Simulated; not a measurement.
## BiN (built on the sites of a database entry of YN), mode at Γ of 204.1i cm⁻¹, pattern of space group no. 44: energy from the parent against largest atomic shift, fitted and tested on a withheld row

System: BiN (built on the sites of a database entry of YN), mode at Γ of 204.1i cm⁻¹, pattern of space group no. 44, 1 Bi and 1 N in the cell. Cell as run: a = 3.593, b = 3.593, c = 3.593 Å, angles 60.0, 60.0, 60.0°, 2 atoms. From the study “What BiN (built on the sites of a database entry of YN) distorts into”.

Method: DFT PBEsol, scalar-relativistic, plane waves, PAW. Settings shared by all rows: cutoff 420 eV, 12×12×12 k-mesh, Gaussian occupations, smearing width 0.02 eV. Each path keeps the symmetry of its pattern, so a lower phase may lie along a pattern not tried. Spin-orbit coupling is left out, which can matter for the heavy elements here. The starting cell was built on a prototype and not taken from a measurement, so the phase need not exist.

Results; the value marked ? is withheld:

```
largest atomic shift (Å)  energy from the parent (meV/atom)
                       0                               0.00
                    0.04                              -0.90
                    0.08                                  ?
                    0.14                              -9.51
                    0.22                             -18.26
                    0.32                             -20.67
                    0.45                              12.12
```

Q: What energy from the parent should the row at largest atomic shift = 0.08 Å hold? Fit a suitable law to the other rows.

**Law.** Measured from the parent, where it is zero, the energy is expanded in even powers of the amplitude, as for a mode whose two signs are alike. In symbols, E = c2 u² + c4 u⁴ + c6 u⁶, with energy from the parent in meV/atom.

**Fit.** Least squares on 5 rows gives c2 = -557.283, c4 = 3906.22 and c6 = -4240.33.

```
largest atomic shift (Å)  computed      fit  computed − fit
                    0.04     -0.90   -0.882          -0.018
                    0.14     -9.51   -9.454          -0.056
                    0.22    -18.26  -18.303           0.043
                    0.32    -20.67  -20.659          -0.011
                    0.45     12.12   12.119           0.001
```

The quadratic term is negative, so the parent is unstable along this mode; the fit's minimum lies at u = 0.287 Å, 21.8 meV/atom down.

**Prediction.** At largest atomic shift = 0.08 Å the law predicts -3.408 meV/atom. The computed value is -3.47 meV/atom, 0.062 below the prediction. The row lies between fitted rows, so this is an interpolation. The miss is 1.9 times the rms residual of the fit, 0.033.

Measured cost of this study's runs, whether or not they are used above (BiN, 2 atoms, cutoff 420 eV), all on 4 threads of Arm Neoverse V2, shared host:

| run | level | k-mesh | q-mesh | runs | wall time |
| --- | --- | --- | --- | --- | --- |
| SCF | PBEsol | 8×8×8 | – | 1 | 0.33 s |
| cell relaxation | PBEsol | 8×8×8 | – | 1 | 3 s |
| cell relaxation | PBEsol | 10×10×10 | – | 2 | 1.7 to 4.4 s each |
| cell relaxation | PBEsol | 12×12×12 | – | 4 | 2.1 to 21 s each |
| DFPT phonons | PBEsol | 12×12×12 | – | 2 | 4.7 to 68 s each |
| DFPT phonons | PBEsol | 12×12×12 | 4×4×4 | 1 | 2.7 min |
| SCF | PBEsol | 12×12×12 | – | 25 | 0.53 to 3.3 s each |
| DFPT phonons and Raman tensors | PBEsol | 10×10×10 | – | 1 | 4.5 min |
| SCF | PBEsol, spin-orbit | 12×12×12 | – | 1 | 8.5 s |

[Logs are printed without paths, hosts, clocks, repeated set-up lines and the standing remarks that a program may print on its own settings, such as how far it seeks lower states.]

[Hosts, paths, dates, database ids (printed as entryN), source tags and the programs' standing remarks are cut or masked in the printed files.]
